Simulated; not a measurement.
# Simulated STM of 2 layers of PbTe on Mo(100), part 2 of 2

Aim: Tersoff-Hamann images and vacuum spectra of 2 layers of PbTe on Mo(100).

Plane-wave DFT, PBE-D3(BJ), built-in PAW (the session's first sound run).

So far, work function, upper face (eV): step 2 (relaxing the slab) 3.73.

### 3. Images and spectra (continued)

Band density in the ca plane at fractional y = 0.000, with atoms of Mo and Te and Pb within 0.2 Å of it.

Ten steps, logarithmic in the rise over the least value, from '0' (0.00 Å⁻³) to '9' (0.58 Å⁻³), each cell a mean:
```
44556888754578998633333333333321344321100000
45567887654578997533344443333333333211100000
56666665554567776432345443222222222211000000
78887654566666654322233332111111111111000000
99998644577876544321122221111111111110000000
99998644578875543321112211111111111110000000
99998644578875544321112221111111111110000000
89997654567776554321223322111111111110000000
67777655555566665422344432222222222111000000
55666776654567887533345443223223333211000000
44557888754578998633333333333322343321100000
44456888645578998633333323333320334321100000
```
Columns run along c (16.0 Å, from fractional 0.28 to 0.86 of the cell), rows up along a (4.6 Å). Atoms in or near the plane, at fractional coordinates: Mo at (0.31, 0.50), Mo at (0.37, 0.00), Mo at (0.42, 0.50), Mo at (0.47, 0.00), Te at (0.58, 0.00), Pb at (0.69, 0.00).

By hand: a state at energy E under a flat barrier decays with κ = 0.512 √(barrier in eV) Å⁻¹. For the window at +0.2 V the mean barrier is 3.71 − (+0.10) = 3.61 eV, so κ = 0.97 Å⁻¹ for states at the zone centre; the fit gives 0.95 Å⁻¹. It is smaller, as where the barrier has not reached its full height so near the surface.

Over the biases and setpoints the corrugation runs from 0.14 to 0.77 Å.

### 4. A changed input

A run with a changed input: it repeats the earlier run that gave the images with kpoints.mp_grid.grid from [14, 14, 1] to [4, 4, 1]; its output block differs too.

File input.yaml:

```yaml
crystal:
  lattice:
    - [4.56790981, 0.0, 0.0]
    - [0.0, 4.56790981, 0.0]
    - [0.0, 0.0, 27.555]
  atoms:
    - { symbol: Mo, position: [0.0, 0.5, 0.3084739612] }
    - { symbol: Mo, position: [0.5, 0.0, 0.3084739612] }
    - { symbol: Mo, position: [0.0, 0.0, 0.3656323716] }
    - { symbol: Mo, position: [0.5, 0.5, 0.3656323716] }
    - { symbol: Mo, position: [0.0, 0.5, 0.4232530683] }
    - { symbol: Mo, position: [0.5, 0.0, 0.4232530683] }
    - { symbol: Mo, position: [0.0, 0.0, 0.4746591604] }
    - { symbol: Mo, position: [0.5, 0.5, 0.4701118556] }
    - { symbol: Pb, position: [0.5, 0.5, 0.5724991757] }
    - { symbol: Te, position: [0.0, 0.0, 0.5758902027] }
    - { symbol: Pb, position: [0.0, 0.0, 0.6903183749] }
    - { symbol: Te, position: [0.5, 0.5, 0.6840420652] }
kpoints:
  mp_grid: { grid: [4, 4, 1] }
hamiltonian:
  xc: pbe
  dispersion: d3bj
scf:
  occupations: { method: fermi_dirac, width: 0.05 }
  convergence: { dr2_threshold: 1.0e-09 }
  n_extra_bands: 25
efield:
  axis: 3
  dipole_correction: true
  ramp_position: 0.97
  ramp_width: 0.06
output:
  band_densities: [{ e_range: [-0.7, 0] }, { e_range: [0, 0.7] }]
  write_potential: true
  write_density: true
  volumetric_format: npy
```

Started as:

```console
$ dft run input.yaml --threads 4 --pin off --max-ram 6144MiB --backend cpu --events-out ev --progress --plain --runs-dir out
```

Elapsed: 12 s, on 4 threads of Arm Neoverse V2, shared host; peak memory 1.5 GiB.

| quantity | this run | earlier run | difference |
| --- | --- | --- | --- |
| work function, upper face (eV) | 3.769 | 3.715 | 0.055 |
| work function, lower face (eV) | 3.830 | 3.785 | 0.045 |
| dipole along the normal (e·Å) | 0.006969 | 0.008111 | -0.0011 |
| decay constant at -0.7 V (Å⁻¹) | 0.9981 | 0.9930 | 0.0051 |
| corrugation at -0.7 V, setpoint from 3 Å (Å) | 0.4518 | 0.4107 | 0.041 |
| decay constant at +0.7 V (Å⁻¹) | 0.9435 | 0.9596 | -0.016 |
| corrugation at +0.7 V, setpoint from 3 Å (Å) | 0.3474 | 0.4230 | -0.076 |

What moves beyond 0.01 in its unit (for the dipole 0.5 % and 5e-5 e·Å, for corrugations under 0.1 Å a tenth of their size): dipole along the normal (-0.00114 e·Å), corrugation at +0.7 V, setpoint from 3 Å (-0.0756 Å), work function, upper face (+0.0546 eV), work function, lower face (+0.0447 eV) and corrugation at -0.7 V, setpoint from 3 Å (+0.041 Å), among others.

The change shows in the results, which are not taken further.

### 5. Varying the input

An input spoilt on purpose, to show how the run answers: it repeats the earlier run that gave the images with scf.occupations from method: fermi_dirac, width: 0.05 removed, and scf.max_iter set to 50; its output block differs too.

input.yaml, as its differences from that of step 4:

```diff
@@ -19,3 +19,3 @@
 kpoints:
-  mp_grid: { grid: [4, 4, 1] }
+  mp_grid: { grid: [14, 14, 1] }
 hamiltonian:
@@ -24,5 +24,5 @@
 scf:
-  occupations: { method: fermi_dirac, width: 0.05 }
   convergence: { dr2_threshold: 1.0e-09 }
   n_extra_bands: 25
+  max_iter: 50
 efield:
```

Elapsed: 0.02 s, on 4 threads; peak memory 0.023 GiB.

The program refused the input before any cycle.

The program's message: “Error: YAML parse error: `scf.occupations.method` is required: fixed only where the cell keeps a band gap throughout the run, explicit beside scf.occupations.values (under evaluate: without them), els …”

The fault put into the input: no occupation method.

### 6. Summary of results

```json
{
  "work function": "3.71 eV",
  "filled states, sample bias -0.2 V, setpoint the mean density at 3 Å": "corrugation 0.46 Å, highest over Pb",
  "filled states, sample bias -0.2 V, setpoint the mean density at 4.5 Å": "corrugation 0.19 Å, highest over Pb",
  "filled states, sample bias -0.7 V, setpoint the mean density at 3 Å": "corrugation 0.41 Å, highest over Pb",
  "filled states, sample bias -0.7 V, setpoint the mean density at 4.5 Å": "corrugation 0.16 Å, highest over Pb",
  "filled states, sample bias -1.5 V, setpoint the mean density at 3 Å": "corrugation 0.42 Å, highest over Pb",
  "filled states, sample bias -1.5 V, setpoint the mean density at 4.5 Å": "corrugation 0.14 Å, highest over Pb",
  "empty states, sample bias +0.2 V, setpoint the mean density at 3 Å": "corrugation 0.41 Å, highest over Pb",
  "empty states, sample bias +0.2 V, setpoint the mean density at 4.5 Å": "corrugation 0.19 Å, highest over Pb",
  "empty states, sample bias +0.7 V, setpoint the mean density at 3 Å": "corrugation 0.42 Å, highest over Pb",
  "empty states, sample bias +0.7 V, setpoint the mean density at 4.5 Å": "corrugation 0.15 Å, highest over Pb",
  "empty states, sample bias +1.5 V, setpoint the mean density at 3 Å": "corrugation 0.77 Å, highest over Pb",
  "empty states, sample bias +1.5 V, setpoint the mean density at 4.5 Å": "corrugation 0.61 Å, highest over Pb"
}
```

In words: The bright spots lie over Pb in the filled states and over Pb in the empty states, with corrugations from 0.14 to 0.77 Å. Between 3 and 5 Å the density falls as exp(−2κz) with κ from 0.94 to 1.01 Å⁻¹, so the current drops by a factor of 6.6 to 7.6 per ångström. The Tersoff-Hamann model takes an s-wave tip and leaves out forces between tip and sample. The metal is strained in the plane to fit the layer, and one registry was run. Spin-orbit coupling is left out, which matters for the bands of elements this heavy.

[Logs are printed without paths, hosts, clocks, repeated set-up lines and the standing remarks that a program may print on its own settings, such as how far it seeks lower states.]

[Hosts, paths, dates, database ids (printed as entryN), source tags and the programs' standing remarks are cut or masked in the printed files.]
